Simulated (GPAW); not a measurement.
# honeycomb GeS monolayer in an electric field, part 2 of 2

Wanted: the out-of-plane polarisability of honeycomb GeS monolayer.

GPAW 26.7.0; GPAW, PAW setups; layer in a repeated cell with vacuum, relaxation of atoms and in-plane cell (the session's first sound run).

So far. Step 8 (Field on): The dipole is now 0.0649 e Å, against 0.043 in the run without a field.

## (9) In a field

Level of this step: GPAW, PAW setups; slab in vacuum (GPAW).

The input, run.py:

```python
import json
import numpy as np
from ase import Atoms
from gpaw import GPAW, PW
from gpaw.external import ConstantElectricField

slab = Atoms(
    ['S', 'Ge'],
    positions=[
        [1.74500, 1.00748, 8.00000],
        [-0.00000, 2.01495, 9.36000]],
    cell=[[3.49, 0.0, 0.0], [-1.745, 3.02243, 0.0], [0.0, 0.0, 17.36]],
    pbc=[True, True, False])

slab.calc = GPAW(mode=PW(400), xc='PBE', kpts={'size': (9, 9, 1), 'gamma': True},
                 occupations={'name': 'fermi-dirac', 'width': 0.05}, nbands='200%',
                 convergence={'density': 1e-05}, maxiter=200,
                 poissonsolver={'dipolelayer': 'xy'},
                 external=ConstantElectricField(0.2, [0, 0, 1]),
                 symmetry={'tolerance': 1e-3}, txt='slab.txt')
result = {}
energy = slab.get_potential_energy()
fermi = slab.calc.get_fermi_level()
v = slab.calc.get_electrostatic_potential().mean((0, 1)) - fermi
n = slab.calc.get_pseudo_density().mean((0, 1))
L = slab.cell[2, 2]
z = np.arange(len(v)) * L / len(v)
low, high = slab.positions[:, 2].min(), slab.positions[:, 2].max()
below, above = np.interp([low - 5.8, high + 5.8], z, v)
slopes = [np.interp(x, z, np.gradient(v, z)) for x in (low - 5.8, high + 5.8)]
eps = np.array([[slab.calc.get_eigenvalues(k, s) for k in range(len(slab.calc.get_ibz_k_points()))]
                for s in range(slab.calc.get_number_of_spins())]) - fermi
top, bottom = eps[eps < 0].max(), eps[eps > 0].min()
dipole = slab.get_dipole_moment()[2]
print(f'energy {energy:.4f} eV, Fermi level {fermi:.4f} eV, dipole {dipole:.5f} e A')
print(f'potential 5.8 A off the faces, from the Fermi level: lower {below:.4f} eV, upper {above:.4f} eV')
print(f'slope of the potential there: lower {slopes[0]:.5f}, upper {slopes[1]:.5f} eV/A')
print(f'nearest levels on the mesh: {top:.4f} and {bottom:.4f} eV')
print('magnetic moment', round(slab.get_magnetic_moment(), 3))
result.update(energy=energy, fermi=fermi, dipole=dipole, below=below, above=above, slopes=slopes, edges=[top, bottom],
              z=z.tolist(), v=v.tolist(), n=n.tolist(), positions=slab.positions.tolist(),
              forces=slab.get_forces(apply_constraint=False).tolist(), moments=slab.get_magnetic_moments().tolist())
json.dump(result, open('result.json', 'w'))
```

Started as:

```
$ OMP_NUM_THREADS=1 OPENBLAS_NUM_THREADS=1 python run.py
```

The log of the run:

```text
energy -9.0408 eV, Fermi level -2.5254 eV, dipole 0.08687 e A
potential 5.8 A off the faces, from the Fermi level: lower 5.7704 eV, upper 4.2802 eV
slope of the potential there: lower -0.00016, upper 0.00013 eV/A
nearest levels on the mesh: -1.1379 and 1.3934 eV
magnetic moment 0.0
```

It took 17 s on 1 thread of AMD EPYC 7R13 (Zen 3), shared host; peak memory 0.2 GiB.

Table of electrostatic potential energy of an electron (without an applied field's), less the Fermi level, planar mean by z:

z (Å), electrostatic potential energy of an electron (without an applied field's), less the Fermi level, planar mean (eV) and a bar from the least value:
```
        0        5.0 #############################
        1        5.8 ##############################
        2        5.8 ##############################
        3        5.8 ##############################
        4        5.8 ##############################
        5        5.8 ##############################
        6        5.7 ##############################
        7        3.8 ###########################
        8      -15.3 
        9      -10.1 #######
       10       -2.8 ##################
       11        3.8 ###########################
       12        4.2 ############################
       13        4.3 ############################
       14        4.3 ############################
       15        4.3 ############################
       16        4.3 ############################
       17        4.4 ############################
```

The dipole is now 0.0869 e Å, against 0.043 in the run without a field.

## (10) In a field

run.py: that of step 9 with these lines changed.

```diff
@@ -18,3 +18,3 @@
                  poissonsolver={'dipolelayer': 'xy'},
-                 external=ConstantElectricField(0.2, [0, 0, 1]),
+                 external=ConstantElectricField(0.3, [0, 0, 1]),
                  symmetry={'tolerance': 1e-3}, txt='slab.txt')
```

The log of the run:

```text
energy -9.0506 eV, Fermi level -2.5030 eV, dipole 0.10879 e A
potential 5.8 A off the faces, from the Fermi level: lower 5.9330 eV, upper 4.0669 eV
slope of the potential there: lower -0.00016, upper 0.00013 eV/A
nearest levels on the mesh: -1.1465 and 1.3851 eV
magnetic moment 0.0
```

Wall time 18 s (1 thread); peak memory 0.2 GiB.

The dipole is now 0.109 e Å, against 0.043 in the run without a field.

## (11) The series

The members are put on one axis.

This step: induced dipole against applied field (GPAW 26.7.0).

Dipole along the normal against field:

| field (V/Å) | dipole along the normal (e·Å) |
| --- | --- |
| -0.200 | -0.00117 |
| -0.100 | 0.0209 |
| -0.050 | 0.0319 |
| 0.000 | 0.0435 |
| 0.050 | 0.0540 |
| 0.100 | 0.0649 |
| 0.200 | 0.0869 |
| 0.300 | 0.109 |

## (12) Results

| Item | Value |
| --- | --- |
| work function, upper and lower face (Fermi level placed in the gap by the smearing) | 4.531 and 5.268 eV |
| ionisation energy from the upper face (highest filled level on the mesh) | 5.83 eV |
| electron affinity from the upper face (lowest empty Kohn-Sham level on the mesh) | 3.30 eV |
| dipole along the normal | 0.0435 e Å |
| induced dipole per field | 0.220 e Å per V/Å |
| out-of-plane polarisability per area, α/(ε0 A) | 3.77 Å |

What this shows: The field induces 0.220 e Å per V/Å, a polarisable thickness α/(ε0 A) of 3.77 Å beside 1.36 Å between the outermost nuclei. A perfect conductor would give the distance between its two image planes; a dielectric of thickness t gives t(1 - 1/ε). The two faces differ by 0.74 eV, the step that the slab's dipole makes (e p/(ε0 A) gives 0.75 eV), so the dipole layer is needed. The levels nearest the Fermi level on the mesh lie 2.53 eV apart, so the slab is gapped there: the smearing puts the Fermi level inside the gap, and from either face the ionisation energy is the work function plus 1.3 eV. Both are Kohn-Sham levels on the mesh, and semilocal gaps are too small, so the affinity tends to come out too large and the ionisation energy too small. The induced dipole is linear in the field over this range. The relaxation of atoms and cell ran in a fully periodic cell without the dipole layer, so the atoms of this polar layer felt a small spurious field. The layer's cell and atoms come from the relaxation; spin-orbit coupling and temperature are left out.

[Logs are printed without paths, hosts, clocks, repeated set-up lines and the standing remarks that a program may print on its own settings, such as how far it seeks lower states.]

[Hosts, paths, dates, database ids (printed as entryN), source tags and the programs' standing remarks are cut or masked in the printed files.]
